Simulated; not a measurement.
# Simulated STM of Ir(100)-(2x1)-Ag surface alloy, part 4 of 4

What would an STM show on Ir(100)-(2x1)-Ag surface alloy at several biases?

Plane-wave DFT, PBE, built-in PAW (the session's first sound run).

So far, work function, upper face (eV): step 2 (relaxing the slab, PBE) 5.03; step 3 (images and spectra, PBE) 5.04; step 4 (another functional: hamiltonian.xc = "r2scan") 5.05; step 5 (another functional: hamiltonian.xc = "rpbe") 4.85.

### 7. Varying the input: magnetization = {"spin_polarized": true}

This step: plane-wave DFT, PBE, built-in PAW; Tersoff-Hamann images, but for the change named below.

Another changed input: it repeats the earlier run that gave the images with magnetization to spin_polarized: true; its output block differs too.

Input file input.yaml:

```yaml
crystal:
  lattice:
    - [5.4305800795, 0.0, 0.0]
    - [0.0, 2.7152900398, 0.0]
    - [0.0, 0.0, 23.124]
  atoms:
    - { symbol: Ir, position: [0.25, 0.5, 0.3675834631], spin: 1.0 }
    - { symbol: Ir, position: [0.75, 0.5, 0.3675834631], spin: 3.0 }
    - { symbol: Ir, position: [0.0, 0.0, 0.4506140806], spin: 3.0 }
    - { symbol: Ir, position: [0.5, 0.0, 0.4506140806], spin: 3.0 }
    - { symbol: Ir, position: [0.2512475968, 0.5, 0.5344422485], spin: 2.0 }
    - { symbol: Ir, position: [0.7487524032, 0.5, 0.5344422485], spin: 2.0 }
    - { symbol: Ir, position: [0.0, 0.0, 0.6124797755], spin: 1.0 }
    - { symbol: Ag, position: [0.5, 0.0, 0.6321197545], spin: 2.0 }
kpoints:
  mp_grid: { grid: [12, 22, 1] }
hamiltonian:
  xc: pbe
scf:
  occupations: { method: fermi_dirac, width: 0.05 }
  convergence: { dr2_threshold: 1.0e-09 }
  n_extra_bands: 18
efield:
  axis: 3
  dipole_correction: true
  ramp_position: 0.97
  ramp_width: 0.06
output:
  band_densities: [{ e_range: [-0.7, 0] }, { e_range: [0, 0.7] }]
  write_potential: true
  write_density: true
  volumetric_format: npy
magnetization:
  spin_polarized: true
```

Started as:

```bash
> dft run input.yaml --threads 4 --pin off --max-ram 6144MiB --backend cpu --events-out ev --progress --plain --runs-dir out
```

Numbers of over 12 decimals in the logs are rounded to 6 here.

Log:

```text
Warning: the band count 87 (scf.n_extra_bands) hosts the net moment |M| = 17.0000 μB (N_el = 138) but caps the reachable moment at 2·n_bands − N_el = 36.0000 μB, below the 93 bands that the automatic rule leaves for it — a moment growing past the seed, or the majority channel's smearing tail, pins there with fewer empty majority states than that count leaves; raise or omit scf.n_extra_bands unless the cap is intended
Warning: where an SCF of this run starts from atoms to list the orders of its open shells, Ag (site 7, from 0) starts with 1.00 μB on its 5s shell, in the place of the 2.00 μB that the deck gives it: its open shells can hold no more by Hund's first rule. To start from spheres of the given moment, type scf.initial_density.shell_occupations: []
[...]
Crystal: 8 atoms, lattice volume = 340.977 Å³
Basis set: ecut = 420 eV, 6703 PW (Γ)
Bands: 87, of which v1, the nominal top of the filled ones, is band 69 counted from 1 (68 counted from 0)
Symmetry: 2 space group operations
k-points: 84 of 264 (time reversal used)
[...]
Starting moments: Σ|m| = 17 μB on 8 of 8 sites
[...]
SCF iter   1: F=—  HF=-91134.495348 eV  |F-HF|=—  |Δ(HF+E_count)|=         —  Δρ=6.07e-2 (↑6.07e-2 ↓5.01e-2)  dr2=1.02e1  dr2_m=8.67e0  M=2.325 μB ∫|m|=2.382 μB  β_m=0.35  ethr=3.10e-3  p=0.000 e·Å  D=1.26e-6 V/Å  ΔV_dip=-0.00 eV  dr2_dipole=1.35e0  V_vac-E_F(+/−)=5.88/5.88 eV  ⟨swp⟩=8.8  Hψ=69334  notcnv=0  defer=33
[...]
spin=Collinear: LDOS preconditioning applied to the charge; magnetization (m = ρ↑ − ρ↓) channel mixes plain (no charge-response kernel on spin).
SCF iter   2: F=—  HF=-91133.291470 eV  |F-HF|=—  |Δ(HF+E_count)|=    1.20e0  Δρ=4.05e-2 (↑4.05e-2 ↓3.59e-2)  dr2=4.11e0  dr2_m=4.22e0  M=1.652 μB ∫|m|=1.708 μB  β_m=0.58  ethr=3.10e-3  p=0.009 e·Å  D=4.55e-3 V/Å  ΔV_dip=-0.11 eV  dr2_dipole=8.44e-1  V_vac-E_F(+/−)=5.60/5.70 eV  ⟨swp⟩=2.7  Hψ=24409  notcnv=0  defer=1038
density mixer auto → msr1: a metal under ldos (density of states about μ 2.09 of a free-electron gas's, 58 screened modes)
SCF iter   3: F=—  HF=-91132.692931 eV  |F-HF|=—  |Δ(HF+E_count)|=   5.99e-1  Δρ=6.21e-3 (↑5.96e-3 ↓6.21e-3)  dr2=5.62e-1  dr2_m=7.94e-2  M=0.184 μB ∫|m|=0.269 μB  β_m=0.57  ethr=2.98e-3  p=0.035 e·Å  D=1.85e-2 V/Å  ΔV_dip=-0.43 eV  dr2_dipole=8.45e-2  V_vac-E_F(+/−)=5.15/5.58 eV  ⟨swp⟩=2.0  Hψ=18658  notcnv=0  defer=1038
[...]
SCF iter  14: F=-91132.599002 eV  HF=-91132.599002 eV  |F-HF|=4.51e-10  |Δ(HF+E_count)|=   2.88e-9  Δρ=2.47e-7 (↑1.94e-7 ↓2.47e-7)  dr2=8.77e-10  dr2_m=7.96e-11  M=0.000 μB ∫|m|=0.000 μB  ethr=1.00e-12  p=0.040 e·Å  D=2.10e-2 V/Å  ΔV_dip=-0.49 eV  dr2_dipole=9.18e-12  V_vac-E_F(+/−)=5.04/5.52 eV  ⟨swp⟩=11.9  Hψ=65812  notcnv=0
SCF 1 converged in 14 iterations: F = -91132.599002 eV  dr2 = 8.77e-10
[...]
WARN: the starting moments were not kept: the SCF closed with an absolute magnetisation of 4.9e-5 μB, where they sum to 17 μB in size (8 sites). That is at most 0.1 of that sum. Measured as dr2_m measures the in/out step, that magnetisation stands 1.9e-10 eV from none, at or under the dr2_threshold of 1.0e-9 eV: it is no larger than a step whose dr2_m would equal this threshold. The system may hold no moment; this SC [...]
[...]
SCF converged after 14 iterations
Magnetization: 0.0000 μB (69.0000 up, 69.0000 down)
Absolute magnetization: 0.0000 μB (∫|ρ↑−ρ↓|, with the PAW one-centre terms)
[...]
Per-site moments (μB) at R_I (Å): [(5.010911605473143e-6, 1.120057), (1.3932958296174832e-5, 1.120057), (5.841247359474828e-6, 1.120057), (3.0779921597543528e-6, 1.120057), (1.7217171676179792e-6, 1.088344), (2.596064832902389e-6, 1.088344), (7.074392642649909e-6, 1.088344), (5.225192058576505e-7, 1.120057)]
Free energy (F): -91132.599002 eV
[...]
Internal energy: -91132.512601 eV  (E = F + TS)
E sigma→0 (E₀):  -91132.555801 eV
Entropy (-TS):   -0.086401 eV (-10.800 meV/atom)
Fermi energy:    4.815367 eV
Dipole field:    D = 0.021013 V/Å  (p = 0.039597 e·Å, saw-weighted, corrected)
Work function:   Φ+ = 5.0366 eV   Φ− = 5.5225 eV
[...]
--- Band table (eV; the first three rows and the last of 168) ---
  k-point 0 ↑: bands = [... 65 lower, 4.2055, 4.2471, 4.7400, 4.8138, 4.8554, 5.2868, 5.3733, 5.6059, ... 14 higher]
  k-point 1 ↑: bands = [... 65 lower, 4.1058, 4.3633, 4.5421, 4.8748, 4.9333, 5.1952, 5.4159, 5.4245, ... 14 higher]
  k-point 2 ↑: bands = [... 65 lower, 3.9172, 4.3917, 4.4832, 4.6780, 4.9114, 5.0002, 5.1407, 5.5014, ... 14 higher]
  k-point 83 ↓: bands = [... 65 lower, 4.8270, 4.8661, 5.0249, 5.5615, 5.6113, 5.8036, 6.0043, 7.8007, ... 14 higher]
--- Band densities, each state counted as filled ---
  window                                       electrons  max residual (eV)  cut levels
  e_range: [-0.7, 0]                 3.731061 + 3.731061             3.3e-6           0
  e_range: [0, 0.7]                  2.962121 + 2.962121             4.4e-4           0
```

Run time: 3 min. Hardware: 4 threads of Intel Xeon Platinum 8259CL at 2.50GHz (Skylake/Cascade Lake), shared host; peak memory 4.7 GiB; 12 min of CPU time.

Numbers from this step:

```
energy at zero smearing                                   : -91132.5558 eV
work function, upper face                                 : 5.037 eV
work function, lower face                                 : 5.523 eV
dipole along the normal                                   : 0.03960 e·Å
decay constant at -0.7 V                                  : 1.218 Å⁻¹
corrugation at -0.7 V, setpoint from 3.5 Å, polarised tip : 0.1011 Å
decay constant at +0.7 V                                  : 1.154 Å⁻¹
corrugation at +0.7 V, setpoint from 3.5 Å, polarised tip : 0.1798 Å
step between the vacuum levels                            : -0.4859 eV
```

Tip height over the top atom over a1 and a2. Constant current at the density 6.585e-05 e/Å^3, sample bias -0.7 V.

Values in Å, 12 rows by 16 columns, each cell a mean:
```
3.557 3.549 3.533 3.513 3.492 3.484 3.483 3.486 3.487 3.485 3.483 3.485 3.497 3.516 3.536 3.551
3.554 3.546 3.530 3.509 3.489 3.480 3.479 3.481 3.483 3.481 3.479 3.481 3.494 3.513 3.533 3.549
3.549 3.542 3.526 3.505 3.484 3.475 3.473 3.475 3.476 3.475 3.473 3.475 3.489 3.508 3.529 3.544
3.545 3.537 3.520 3.499 3.478 3.468 3.466 3.468 3.469 3.468 3.466 3.469 3.483 3.503 3.524 3.539
3.541 3.533 3.517 3.495 3.473 3.464 3.461 3.463 3.464 3.462 3.461 3.464 3.479 3.499 3.520 3.536
3.540 3.532 3.515 3.493 3.471 3.461 3.458 3.460 3.461 3.460 3.458 3.462 3.477 3.497 3.518 3.534
3.541 3.533 3.515 3.494 3.472 3.462 3.460 3.461 3.463 3.461 3.460 3.463 3.478 3.498 3.519 3.535
3.543 3.536 3.519 3.498 3.476 3.466 3.464 3.466 3.467 3.465 3.464 3.467 3.481 3.501 3.522 3.538
3.547 3.540 3.523 3.502 3.481 3.472 3.470 3.472 3.473 3.472 3.470 3.473 3.486 3.506 3.526 3.542
3.552 3.545 3.529 3.508 3.487 3.478 3.477 3.479 3.480 3.479 3.477 3.479 3.492 3.511 3.532 3.547
3.556 3.548 3.532 3.512 3.491 3.483 3.482 3.484 3.486 3.484 3.481 3.483 3.496 3.515 3.535 3.551
3.558 3.550 3.534 3.514 3.493 3.485 3.484 3.487 3.488 3.486 3.484 3.485 3.498 3.517 3.537 3.552
```
Columns: a1 from 0 to 0.95; rows upwards: a2 from 0 to 0.95.

Tip height over the top atom over a1 and a2. Constant current at the density 6.199e-05 e/Å^3, sample bias +0.7 V.

Ten even steps from '0' (3.42 Å) to '9' (3.60 Å):
```
22223467899987643222
22223467899987643222
11223457899987543221
11123456899986543211
11112356789876532111
00112346788876432110
00012346788876432100
00001245778775421000
00001245678765421000
00001245678765421000
00001245678765421000
00001245778775421000
00012346788876432100
00112346788876432110
11112356789876532111
11123456899986543211
11223457899987543221
22223467899987643222
22223467899987643222
22233467899987643322
```
Columns: a1 from 0 to 0.95; rows upwards: a2 from 0 to 0.95.

| quantity | this run | earlier run | difference |
| --- | --- | --- | --- |
| work function, upper face (eV) | 5.037 | 5.037 | -4.9e-5 |
| work function, lower face (eV) | 5.523 | 5.522 | 2.6e-5 |
| dipole along the normal (e·Å) | 0.03960 | 0.03959 | 6.1e-6 |
| decay constant at -0.7 V (Å⁻¹) | 1.218 | 1.218 | -6.9e-8 |
| corrugation at -0.7 V, setpoint from 3.5 Å (Å) | 0.1011 | 0.1011 | -7.8e-7 |
| decay constant at +0.7 V (Å⁻¹) | 1.154 | 1.154 | 2.4e-5 |
| corrugation at +0.7 V, setpoint from 3.5 Å (Å) | 0.1798 | 0.1798 | 6.0e-6 |

Nothing in the table moves by 0.01 in its unit (for the dipole 0.5 % and 5e-5 e·Å). The run took 14 SCF cycles against 11.

### 8. Summary of results

```
work function                                                         : 5.04 eV
filled states, sample bias -0.2 V, setpoint the mean density at 3.5 Å : corrugation 0.083 Å, highest over Ag
filled states, sample bias -0.7 V, setpoint the mean density at 3.5 Å : corrugation 0.10 Å, highest over Ir
filled states, sample bias -1.5 V, setpoint the mean density at 3.5 Å : corrugation 0.053 Å, highest over Ag
empty states, sample bias +0.2 V, setpoint the mean density at 3.5 Å  : corrugation 0.16 Å, highest over Ag
empty states, sample bias +0.7 V, setpoint the mean density at 3.5 Å  : corrugation 0.18 Å, highest over Ag
empty states, sample bias +1.5 V, setpoint the mean density at 3.5 Å  : corrugation 0.26 Å, highest over Ag
```

**Reading.** The bright spots lie over Ag or, by bias and height, over Ir in the filled states and over Ag in the empty states, with corrugations from 0.053 to 0.26 Å. Between 3 and 5 Å the density falls as exp(−2κz) with κ from 1.10 to 1.24 Å⁻¹, so the current drops by a factor of 9.0 to 12 per ångström. The Tersoff-Hamann model takes an s-wave tip and leaves out forces between tip and sample. The in-plane cell was held at the value typed in, not relaxed. Spin-orbit coupling is left out, which matters for the bands of elements this heavy.

[Logs are printed without paths, hosts, clocks, repeated set-up lines and the standing remarks that a program may print on its own settings, such as how far it seeks lower states.]

[Hosts, paths, dates, database ids (printed as entryN), source tags and the programs' standing remarks are cut or masked in the printed files.]
